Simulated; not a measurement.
# Dielectric response of PbTe (001) films, part 3 of 4

How well do thin rocksalt PbTe (001) films screen a perpendicular field?

Plane-wave DFT, PBEsol, built-in PAW.

So far. Step 8 (Field on, atoms free, 6 atoms, field -0.05 V/Å): The dipole is -0.0556 e·Å, and the gap on the mesh 0.806 eV. Step 9 (Response with the atoms relaxed, 6 atoms, units 3): The induced dipole is that of a conductor 9.64 Å thick.

## Step 10: Relaxation, 10 atoms, units 5

This step: plane-wave DFT, PBEsol, built-in PAW.

System of this step: PbTe (001), 5 units. The cell holds 10 atoms: 5 Pb and 5 Te. Its edges and angles: a = 4.568 Å, b = 4.568 Å, c = 30.920 Å, α = 90.0°, β = 90.0°, γ = 90.0°. It derives from PbTe (rocksalt PbTe). Vacuum lies along c.

The next thickness, treated alike, so that differences show the interior and the faces cancel.

input.yaml reads:

```yaml
crystal:
  lattice:
    - [4.56790981, 0.0, 0.0]
    - [0.0, 4.56790981, 0.0]
    - [0.0, 0.0, 30.92]
  atoms:
    - { symbol: Pb, position: [0.5, 0.5, 0.2910737387] }
    - { symbol: Te, position: [0.0, 0.0, 0.2910737387] }
    - { symbol: Pb, position: [0.0, 0.0, 0.3955368693] }
    - { symbol: Te, position: [0.5, 0.5, 0.3955368693] }
    - { symbol: Pb, position: [0.5, 0.5, 0.5] }
    - { symbol: Te, position: [0.0, 0.0, 0.5] }
    - { symbol: Pb, position: [0.0, 0.0, 0.6044631307] }
    - { symbol: Te, position: [0.5, 0.5, 0.6044631307] }
    - { symbol: Pb, position: [0.5, 0.5, 0.7089262613] }
    - { symbol: Te, position: [0.0, 0.0, 0.7089262613] }
kpoints:
  mp_grid: { grid: [8, 8, 1] }
hamiltonian:
  xc: pbesol
scf:
  occupations: { method: fermi_dirac, width: 0.03 }
  convergence: { dr2_threshold: 1.0e-09 }
efield:
  axis: 3
  dipole_correction: true
  ramp_position: 0.97
  ramp_width: 0.06
relax:
  f_tol: 0.003
  max_steps: 100
output:
  write_potential: true
  write_density: true
  volumetric_format: npy
```

Launch:

```bash
$ dft run input.yaml --threads 4 --pin off --max-ram 12288MiB --backend cpu --events-out ev --progress --plain --runs-dir out
```

Numbers of over 12 decimals in the logs are rounded to 6 here.

Output:

```text
[...]
Crystal: 10 atoms, lattice volume = 645.171 Å³
Basis set: ecut = 420 eV, 12631 PW (Γ), exchange–correlation on 64×64×432 points (8 copies of the dense FFT grid, shifted against one another)
Bands: 90, of which v1, the nominal top of the filled ones, is band 75 counted from 1 (74 counted from 0)
Symmetry: 8 space group operations
k-points: 15 of 64
[...]
- { symbol: Te, position: [0, 0.0, 0.291998] }
    - { symbol: Pb, position: [0, 0.0, 0.392859] }
    - { symbol: Te, position: [0.5, 0.5, 0.395857] }
    - { symbol: Pb, position: [0.5, 0.5, 0.500000] }
    - { symbol: Te, position: [0, 0.0, 0.500000] }
    - { symbol: Pb, position: [0, 0.0, 0.607141] }
    - { symbol: Te, position: [0.5, 0.5, 0.604143] }
    - { symbol: Pb, position: [0.5, 0.5, 0.702650] }
    - { symbol: Te, position: [0, 0.0, 0.708002] }
[key lines of the parts left out:]
SCF converged after 9 iterations
Free energy (F): -93285.311387 eV
Fermi energy:    2.653517 eV
Dipole field:    D = 0.000002 V/Å  (p = 0.000006 e·Å, saw-weighted, corrected)
Work function:   Φ+ = 4.2145 eV   Φ− = 4.2145 eV
```

The job ended after 97 s (4 threads of Arm Neoverse V1, shared host; peak memory 1.7 GiB).

Relaxation path:

| step | energy less that of the first step (eV) | largest force component (eV/Å) |
| --- | --- | --- |
| 1 | 0.0000 | 0.4677 |
| 2 | -0.1251 | 0.1028 |
| 3 | -0.1281 | 0.0252 |
| 4 | -0.1283 | 0.0011 |

The run keeps the 8 symmetry operations that it works with, so distortions that break them were not tested.

The atoms that moved most (Å):

| atom | dx | dy | dz | length |
| --- | --- | --- | --- | --- |
| Pb9 | 0.000 | 0.000 | -0.194 | 0.194 |
| Pb1 | 0.000 | 0.000 | 0.194 | 0.194 |
| Pb3 | 0.000 | 0.000 | -0.083 | 0.083 |
| Pb7 | 0.000 | 0.000 | 0.083 | 0.083 |
| Te2 | 0.000 | 0.000 | 0.029 | 0.029 |
| Te10 | 0.000 | 0.000 | -0.029 | 0.029 |
| Te4 | 0.000 | 0.000 | 0.010 | 0.010 |
| Te8 | 0.000 | 0.000 | -0.010 | 0.010 |

The relaxed structure:

```cif
data_structure
_symmetry_space_group_name_H-M 'P 1'
_symmetry_Int_Tables_number 1
_cell_length_a 4.5679
_cell_length_b 4.5679
_cell_length_c 30.9200
_cell_angle_alpha 90.000
_cell_angle_beta 90.000
_cell_angle_gamma 90.000
_cell_volume 645.17
loop_
_atom_site_label
_atom_site_type_symbol
_atom_site_fract_x
_atom_site_fract_y
_atom_site_fract_z
_atom_site_occupancy
Pb1 Pb 0.50000 0.50000 0.29735 1
Te2 Te 0.00000 0.00000 0.29200 1
Pb3 Pb 0.00000 0.00000 0.39286 1
Te4 Te 0.50000 0.50000 0.39586 1
Pb5 Pb 0.50000 0.50000 0.50000 1
Te6 Te 0.00000 0.00000 0.50000 1
Pb7 Pb 0.00000 0.00000 0.60714 1
Te8 Te 0.50000 0.50000 0.60414 1
Pb9 Pb 0.50000 0.50000 0.70265 1
Te10 Te 0.00000 0.00000 0.70800 1
```

The relaxation took 4 steps and lowered the energy by 0.13 eV; the largest force on the free atoms ends at 0.0011 eV/Å.

The gap is 0.80 eV.

## Step 11: Single point on the relaxed film, 10 atoms, units 5

The next thickness, treated alike, so that differences show the interior and the faces cancel.

input.yaml, the sections that differ from step 10:

```yaml
crystal:
  lattice:
    - [4.56790981, 0.0, 0.0]
    - [0.0, 4.56790981, 0.0]
    - [0.0, 0.0, 30.92]
  atoms:
    - { symbol: Pb, position: [0.5, 0.5, 0.2973498955] }
    - { symbol: Te, position: [0.0, 0.0, 0.2919975685] }
    - { symbol: Pb, position: [0.0, 0.0, 0.3928591104] }
    - { symbol: Te, position: [0.5, 0.5, 0.3958572621] }
    - { symbol: Pb, position: [0.5, 0.5, 0.5000000084] }
    - { symbol: Te, position: [0.0, 0.0, 0.4999999956] }
    - { symbol: Pb, position: [0.0, 0.0, 0.6071408605] }
    - { symbol: Te, position: [0.5, 0.5, 0.6041427516] }
    - { symbol: Pb, position: [0.5, 0.5, 0.7026501044] }
    - { symbol: Te, position: [0.0, 0.0, 0.708002443] }
output:
  eigenvalues: true
  write_potential: true
  write_density: true
  volumetric_format: npy
  elf: true
# kpoints, hamiltonian, scf, efield: as in step 10
# relax: removed
```

Output:

```text
[...]
Crystal: 10 atoms, lattice volume = 645.171 Å³
Basis set: ecut = 420 eV, 12631 PW (Γ)
Bands: 90, of which v1, the nominal top of the filled ones, is band 75 counted from 1 (74 counted from 0)
Symmetry: 8 space group operations
k-points: 15 of 64
[...]
k-point 0: bands = [... 71 lower, 0.8699, 0.8699, 1.2715, 1.7411, 4.0243, 4.8364, 5.0846, 5.5458, ... 11 higher]
  k-point 1: bands = [... 71 lower, 0.9803, 1.1127, 1.2174, 1.7196, 3.9516, 4.6345, 5.0961, 5.5917, ... 11 higher]
  k-point 2: bands = [... 71 lower, 1.2697, 1.5257, 1.6006, 1.7365, 3.8591, 4.0860, 4.4025, 4.5387, ... 11 higher]
  k-point 14: bands = [... 71 lower, -0.0449, 0.7701, 0.9015, 1.9347, 3.8863, 5.1831, 5.2659, 5.7161, ... 11 higher]
[key lines of the parts left out:]
SCF converged after 12 iterations
Free energy (F): -93285.311377 eV
Fermi energy:    2.653515 eV
Dipole field:    D = -0.000003 V/Å  (p = -0.000010 e·Å, saw-weighted, corrected)
Work function:   Φ+ = 4.2146 eV   Φ− = 4.2145 eV
```

Wall time 36 s (4 threads); peak memory 1.9 GiB.

The gap is 0.80 eV.

## Step 12: Single point, 10 atoms, units 5, field 0.1 V/Å

Edit input.yaml of step 11 so:

```diff
@@ -22,3 +22,3 @@
   occupations: { method: fermi_dirac, width: 0.03 }
-  convergence: { dr2_threshold: 1.0e-09 }
+  convergence: { dr2_threshold: 1.0e-10 }
 efield:
@@ -26,6 +26,6 @@
   dipole_correction: true
-  ramp_position: 0.97
-  ramp_width: 0.06
+  ramp_position: 0.9693
+  ramp_width: 0.0614
+  amplitude: 0.1
 output:
-  eigenvalues: true
   write_potential: true
@@ -33,2 +33 @@
   volumetric_format: npy
-  elf: true
```

Output:

```text
[...]
Crystal: 10 atoms, lattice volume = 645.171 Å³
Basis set: ecut = 420 eV, 12631 PW (Γ)
Bands: 90, of which v1, the nominal top of the filled ones, is band 75 counted from 1 (74 counted from 0)
Symmetry: 8 space group operations
k-points: 15 of 64
[...]
k-point 0: bands = [... 71 lower, 0.8710, 0.8710, 1.2707, 1.7412, 4.0219, 4.8358, 5.0815, 5.5444, ... 11 higher]
  k-point 1: bands = [... 71 lower, 0.9814, 1.1123, 1.2177, 1.7197, 3.9494, 4.6342, 5.0935, 5.5898, ... 11 higher]
  k-point 2: bands = [... 71 lower, 1.2711, 1.5248, 1.5998, 1.7377, 3.8567, 4.0862, 4.3999, 4.5401, ... 11 higher]
  k-point 14: bands = [... 71 lower, -0.0458, 0.7699, 0.9009, 1.9346, 3.8854, 5.1822, 5.2654, 5.7149, ... 11 higher]
[key lines of the parts left out:]
SCF converged after 16 iterations
Free energy (F): -93285.320224 eV
Fermi energy:    2.653632 eV
Dipole field:    D = 0.049631 V/Å  (p = 0.176955 e·Å, saw-weighted, corrected)
```

Elapsed: 45 s, on 4 threads; peak memory 1.9 GiB; 3 min of CPU time.

The dipole is 0.177 e·Å, and the gap on the mesh 0.796 eV.

## Step 13: Atoms held, 10 atoms, units 5, field -0.1 V/Å

Edit input.yaml of step 12 so:

```diff
@@ -28,3 +28,3 @@
   ramp_width: 0.0614
-  amplitude: 0.1
+  amplitude: -0.1
 output:
```

Output:

```text
[...]
Crystal: 10 atoms, lattice volume = 645.171 Å³
Basis set: ecut = 420 eV, 12631 PW (Γ)
Bands: 90, of which v1, the nominal top of the filled ones, is band 75 counted from 1 (74 counted from 0)
Symmetry: 8 space group operations
k-points: 15 of 64
[...]
k-point 0: bands = [... 71 lower, 0.8710, 0.8710, 1.2707, 1.7412, 4.0219, 4.8358, 5.0815, 5.5444, ... 11 higher]
  k-point 1: bands = [... 71 lower, 0.9814, 1.1123, 1.2177, 1.7197, 3.9494, 4.6342, 5.0935, 5.5898, ... 11 higher]
  k-point 2: bands = [... 71 lower, 1.2711, 1.5248, 1.5998, 1.7377, 3.8567, 4.0862, 4.3999, 4.5401, ... 11 higher]
  k-point 14: bands = [... 71 lower, -0.0458, 0.7699, 0.9009, 1.9346, 3.8854, 5.1822, 5.2654, 5.7149, ... 11 higher]
[key lines of the parts left out:]
SCF converged after 16 iterations
Free energy (F): -93285.320224 eV
Fermi energy:    2.653631 eV
Dipole field:    D = -0.049631 V/Å  (p = -0.176955 e·Å, saw-weighted, corrected)
```

Wall time 45 s (4 threads); peak memory 1.9 GiB.

The dipole is -0.177 e·Å, and the gap on the mesh 0.796 eV.

## Step 14: Response with the atoms held, 10 atoms, units 5

This step: plane-wave DFT, PBEsol, built-in PAW; response to a field along the normal, atoms held.

Local field over the applied field, running mean. From the potentials at -0.1 and 0.1 V/Å; running mean over 3.23 Å, taken twice. Local field over applied field against z:

| z (Å) | local field over applied field |
| --- | --- |
| 5 | 0.956 |
| 6 | 0.842 |
| 7 | 0.643 |
| 8 | 0.395 |
| 9 | 0.188 |
| 10 | 0.0696 |
| 11 | 0.0328 |
| 12 | 0.0359 |
| 13 | 0.0429 |
| 14 | 0.0468 |
| 15 | 0.0466 |
| 16 | 0.0466 |
| 17 | 0.0468 |
| 18 | 0.0423 |
| 19 | 0.0354 |
| 20 | 0.0335 |
| 21 | 0.0759 |
| 22 | 0.201 |
| 23 | 0.414 |
| 24 | 0.662 |
| 25 | 0.855 |
| 26 | 0.961 |

The induced dipole is that of a conductor 15.35 Å thick.

## Step 15: Relaxing in the field, 10 atoms, units 5, field 0.05 V/Å

This step: plane-wave DFT, PBEsol, built-in PAW.

The same pair of relaxations in the field for this thickness.

Edit input.yaml of step 13 so:

```diff
@@ -26,5 +26,8 @@
   dipole_correction: true
-  ramp_position: 0.9693
-  ramp_width: 0.0614
-  amplitude: -0.1
+  ramp_position: 0.97
+  ramp_width: 0.06
+  amplitude: 0.05
+relax:
+  f_tol: 0.0006
+  max_steps: 70
 output:
```

Output:

```text
[...]
Crystal: 10 atoms, lattice volume = 645.171 Å³
Basis set: ecut = 420 eV, 12631 PW (Γ), exchange–correlation on 64×64×432 points (8 copies of the dense FFT grid, shifted against one another)
Bands: 90, of which v1, the nominal top of the filled ones, is band 75 counted from 1 (74 counted from 0)
Symmetry: 8 space group operations
k-points: 15 of 64
[...]
- { symbol: Te, position: [0, 0.0, 0.291926] }
    - { symbol: Pb, position: [0, 0.0, 0.392890] }
    - { symbol: Te, position: [0.5, 0.5, 0.395871] }
    - { symbol: Pb, position: [0.5, 0.5, 0.500080] }
    - { symbol: Te, position: [0, 0.0, 0.499909] }
    - { symbol: Pb, position: [0, 0.0, 0.607150] }
    - { symbol: Te, position: [0.5, 0.5, 0.604149] }
    - { symbol: Pb, position: [0.5, 0.5, 0.702718] }
    - { symbol: Te, position: [0, 0.0, 0.707899] }
[key lines of the parts left out:]
SCF converged after 8 iterations
Free energy (F): -93285.313676 eV
Fermi energy:    2.653540 eV
Dipole field:    D = 0.025672 V/Å  (p = 0.091533 e·Å, saw-weighted, corrected)
```

It took 82 s on 4 threads; peak memory 1.7 GiB.

No atom moved by 0.005 Å in the relaxation.

The relaxation took 3 steps and lowered the energy by 7.7e-5 eV; the largest force on the free atoms ends at 5.4e-4 eV/Å.

The dipole is 0.0915 e·Å, and the gap on the mesh 0.799 eV.

## Step 16: Field on, atoms free, 10 atoms, units 5, field -0.05 V/Å

The opposite sign, again from the field-free geometry; the difference of the two cancels what relaxes without a field.

Edit input.yaml of step 15 so:

```diff
@@ -28,3 +28,3 @@
   ramp_width: 0.06
-  amplitude: 0.05
+  amplitude: -0.05
 relax:
```

Output:

```text
[...]
Crystal: 10 atoms, lattice volume = 645.171 Å³
Basis set: ecut = 420 eV, 12631 PW (Γ), exchange–correlation on 64×64×432 points (8 copies of the dense FFT grid, shifted against one another)
Bands: 90, of which v1, the nominal top of the filled ones, is band 75 counted from 1 (74 counted from 0)
Symmetry: 8 space group operations
k-points: 15 of 64
[...]
- { symbol: Te, position: [0, 0.0, 0.292101] }
    - { symbol: Pb, position: [0, 0.0, 0.392850] }
    - { symbol: Te, position: [0.5, 0.5, 0.395851] }
    - { symbol: Pb, position: [0.5, 0.5, 0.499920] }
    - { symbol: Te, position: [0, 0.0, 0.500091] }
    - { symbol: Pb, position: [0, 0.0, 0.607110] }
    - { symbol: Te, position: [0.5, 0.5, 0.604129] }
    - { symbol: Pb, position: [0.5, 0.5, 0.702593] }
    - { symbol: Te, position: [0, 0.0, 0.708074] }
[key lines of the parts left out:]
SCF converged after 8 iterations
Free energy (F): -93285.313676 eV
Fermi energy:    2.653540 eV
Dipole field:    D = -0.025672 V/Å  (p = -0.091532 e·Å, saw-weighted, corrected)
```

Elapsed: 82 s, on 4 threads; peak memory 1.7 GiB.

Hardly anything moved in the relaxation; the energy changed by under 0.2 meV an atom.

The relaxation took 3 steps and lowered the energy by 7.7e-5 eV; the largest force on the free atoms ends at 5.4e-4 eV/Å.

The dipole is -0.0915 e·Å, and the gap on the mesh 0.799 eV.

## Step 17: Response with the atoms relaxed, 10 atoms, units 5

This step: plane-wave DFT, PBEsol, built-in PAW; response to a field along the normal, atoms relaxed.

Local field over the applied field, running mean. From the potentials at -0.05 and 0.05 V/Å; running mean over 3.23 Å, taken twice. Table of local field over applied field by z:

| z (Å) | local field over applied field |
| --- | --- |
| 5 | 0.945 |
| 6 | 0.851 |
| 7 | 0.632 |
| 8 | 0.386 |
| 9 | 0.134 |
| 10 | 0.0328 |
| 11 | -0.00347 |
| 12 | 0.0200 |
| 13 | 0.0103 |
| 14 | 0.0145 |
| 15 | 0.00262 |
| 16 | 0.00826 |
| 17 | 0.0149 |
| 18 | 0.0105 |
| 19 | 0.0126 |
| 20 | -0.00184 |
| 21 | 0.0396 |
| 22 | 0.151 |
| 23 | 0.403 |
| 24 | 0.651 |
| 25 | 0.865 |
| 26 | 0.951 |

The induced dipole is that of a conductor 15.88 Å thick.

## Step 18: Relaxing the film, 16 atoms, units 8

This step: plane-wave DFT, PBEsol, built-in PAW.

System of this step: PbTe (001), 8 units. The cell holds 16 atoms: 8 Pb and 8 Te. Cell: a = 4.568 Å, b = 4.568 Å, c = 40.610 Å, α = 90.0°, β = 90.0°, γ = 90.0°. It derives from PbTe (rocksalt PbTe). Vacuum lies along c.

The next thickness, treated alike, so that differences show the interior and the faces cancel.

input.yaml reads:

```yaml
crystal:
  lattice:
    - [4.56790981, 0.0, 0.0]
    - [0.0, 4.56790981, 0.0]
    - [0.0, 0.0, 40.61]
  atoms:
    - { symbol: Pb, position: [0.5, 0.5, 0.2216202906] }
    - { symbol: Te, position: [0.0, 0.0, 0.2216202906] }
    - { symbol: Pb, position: [0.0, 0.0, 0.3011573504] }
    - { symbol: Te, position: [0.5, 0.5, 0.3011573504] }
    - { symbol: Pb, position: [0.5, 0.5, 0.3806944102] }
    - { symbol: Te, position: [0.0, 0.0, 0.3806944102] }
    - { symbol: Pb, position: [0.0, 0.0, 0.4602314701] }
    - { symbol: Te, position: [0.5, 0.5, 0.4602314701] }
    - { symbol: Pb, position: [0.5, 0.5, 0.5397685299] }
    - { symbol: Te, position: [0.0, 0.0, 0.5397685299] }
    - { symbol: Pb, position: [0.0, 0.0, 0.6193055898] }
    - { symbol: Te, position: [0.5, 0.5, 0.6193055898] }
    - { symbol: Pb, position: [0.5, 0.5, 0.6988426496] }
    - { symbol: Te, position: [0.0, 0.0, 0.6988426496] }
    - { symbol: Pb, position: [0.0, 0.0, 0.7783797094] }
    - { symbol: Te, position: [0.5, 0.5, 0.7783797094] }
kpoints:
  mp_grid: { grid: [8, 8, 1] }
hamiltonian:
  xc: pbesol
scf:
  occupations: { method: fermi_dirac, width: 0.03 }
  convergence: { dr2_threshold: 1.0e-09 }
efield:
  axis: 3
  dipole_correction: true
  ramp_position: 0.97
  ramp_width: 0.06
relax:
  f_tol: 0.003
  max_steps: 100
output:
  write_potential: true
  write_density: true
  volumetric_format: npy
```

Output:

```text
[...]
Crystal: 16 atoms, lattice volume = 847.360 Å³
Basis set: ecut = 420 eV, 16567 PW (Γ), exchange–correlation on 64×64×576 points (8 copies of the dense FFT grid, shifted against one another)
Bands: 144, of which v1, the nominal top of the filled ones, is band 120 counted from 1 (119 counted from 0)
Symmetry: 8 space group operations
k-points: 15 of 64
[...]
- { symbol: Pb, position: [0.5, 0.5, 0.541277] }
    - { symbol: Te, position: [0, 0.0, 0.539116] }
    - { symbol: Pb, position: [0, 0.0, 0.616966] }
    - { symbol: Te, position: [0.5, 0.5, 0.619535] }
    - { symbol: Pb, position: [0.5, 0.5, 0.701836] }
    - { symbol: Te, position: [0, 0.0, 0.697992] }
    - { symbol: Pb, position: [0, 0.0, 0.772881] }
    - { symbol: Te, position: [0.5, 0.5, 0.778078] }
[key lines of the parts left out:]
SCF converged after 9 iterations
Free energy (F): -149256.909126 eV
Fermi energy:    4.140309 eV
Dipole field:    D = 0.000004 V/Å  (p = 0.000019 e·Å, saw-weighted, corrected)
Work function:   Φ+ = 4.2432 eV   Φ− = 4.2433 eV
```

Wall time 6.8 min (4 threads); peak memory 3 GiB; 27 min of CPU time.

Step by step:

| step | energy less that of the first step (eV) | largest force component (eV/Å) |
| --- | --- | --- |
| 1 | 0.0000 | 0.4662 |
| 2 | -0.1360 | 0.1237 |
| 3 | -0.1531 | 0.0599 |
| 4 | -0.1556 | 0.0146 |
| 5 | -0.1558 | 0.0035 |
| 6 | -0.1558 | 0.0020 |

Forces are held to the 8 operations that the run works with; a distortion that breaks them can't arise in this run.

The atoms that moved most (Å):

| atom | dx | dy | dz | length |
| --- | --- | --- | --- | --- |
| Pb1 | 0.000 | 0.000 | 0.223 | 0.223 |
| Pb15 | 0.000 | 0.000 | -0.223 | 0.223 |
| Pb13 | 0.000 | 0.000 | 0.122 | 0.122 |
| Pb3 | 0.000 | 0.000 | -0.122 | 0.122 |
| Pb11 | 0.000 | 0.000 | -0.095 | 0.095 |
| Pb5 | 0.000 | 0.000 | 0.095 | 0.095 |
| Pb7 | 0.000 | 0.000 | -0.061 | 0.061 |
| Pb9 | 0.000 | 0.000 | 0.061 | 0.061 |

Running mean over 3.23 Å of the planar mean; the ramp of the sawtooth is left out. The electron's electrostatic potential energy less the Fermi level by z:

| z (Å) | electron's electrostatic potential energy less the Fermi level (eV) |
| --- | --- |
| 4 | 4.24 |
| 6 | 4.12 |
| 8 | -0.556 |
| 10 | -2.89 |
| 12 | -2.50 |
| 14 | -1.88 |
| 16 | -2.47 |
| 18 | -2.55 |
| 20 | -2.16 |
| 22 | -2.43 |
| 24 | -2.71 |
| 26 | -2.15 |
| 28 | -2.36 |
| 30 | -3.23 |
| 32 | -1.99 |
| 34 | 3.58 |
| 36 | 4.24 |

The relaxation took 6 steps and lowered the energy by 0.16 eV; the largest force on the free atoms ends at 0.0020 eV/Å.

The gap is 0.90 eV.

## Step 19: The series together

Times are for 4 threads of Arm Neoverse V1, shared host. The runs compared:

| no. | units | gap by band count (eV) | time | memory (GiB) |
| --- | --- | --- | --- | --- |
| 1 | 3 | 0.8057 | 35 s | 1.1 |
| 2 | 5 | 0.7978 | 97 s | 1.7 |
| 3 | 8 | 0.9006 | 6.8 min | 3.0 |

The runs together. Valence density, planar mean against z:

| z (Å) | 3 (e/Å³) | 5 (e/Å³) | 8 (e/Å³) |
| --- | --- | --- | --- |
| 5.0 | 4.3e-5 | 4.0e-5 | 3.9e-5 |
| 5.5 | 1.6e-4 | 1.5e-4 | 1.5e-4 |
| 6.0 | 5.9e-4 | 5.6e-4 | 5.6e-4 |
| 6.5 | 0.00224 | 0.00219 | 0.00217 |
| 7.0 | 0.00874 | 0.00868 | 0.00860 |
| 7.5 | 0.0334 | 0.0333 | 0.0329 |
| 8.0 | 0.120 | 0.118 | 0.118 |
| 8.5 | 0.465 | 0.465 | 0.467 |
| 9.0 | 1.22 | 1.19 | 1.18 |
| 9.5 | 0.745 | 0.759 | 0.761 |
| 10.0 | 0.206 | 0.221 | 0.230 |
| 10.5 | 0.0855 | 0.0908 | 0.0931 |
| 11.0 | 0.104 | 0.113 | 0.116 |
| 11.5 | 0.310 | 0.352 | 0.361 |
| 12.0 | 1.06 | 1.08 | 1.08 |
| 12.5 | 1.00 | 0.955 | 0.951 |
| 13.0 | 0.278 | 0.256 | 0.257 |
| 13.5 | 0.0987 | 0.0878 | 0.0872 |
| 14.0 | 0.0880 | 0.0721 | 0.0677 |
| 14.5 | 0.226 | 0.176 | 0.158 |
| 15.0 | 0.817 | 0.667 | 0.610 |
| 15.5 | 1.20 | 1.25 | 1.25 |
| 16.0 | 0.411 | 0.533 | 0.593 |
| 16.5 | 0.109 | 0.147 | 0.167 |
| 17.0 | 0.0299 | 0.0686 | 0.0772 |
| 17.5 | 0.00781 | 0.101 | 0.115 |
| 18.0 | 0.00202 | 0.323 | 0.372 |
| 18.5 | 5.3e-4 | 1.08 | 1.12 |
| 19.0 | 1.4e-4 | 0.969 | 0.916 |
| 19.5 | 3.8e-5 | 0.286 | 0.243 |
| 20.0 | 1.1e-5 | 0.103 | 0.0864 |
| 20.5 | 3.0e-6 | 0.0988 | 0.0754 |
| 21.0 | 0 | 0.268 | 0.186 |
| 21.5 | 0 | 0.891 | 0.719 |
| 22.0 | 0 | 1.13 | 1.23 |
| 22.5 | 0 | 0.369 | 0.497 |
| 23.0 | 0 | 0.0985 | 0.143 |
| 23.5 | 0 | 0.0267 | 0.0754 |
| 24.0 | 0 | 0.00686 | 0.132 |

[end of part 3 of 4]

[Logs are printed without paths, hosts, clocks, repeated set-up lines and the standing remarks that a program may print on its own settings, such as how far it seeks lower states.]

[Hosts, paths, dates, database ids (printed as entryN), source tags and the programs' standing remarks are cut or masked in the printed files.]

[Maps of the electrostatic potential energy from the program leave out the sawtooth potential of an applied field or a dipole correction, so their vacuum need not be flat; planar profiles and work functions include it.]
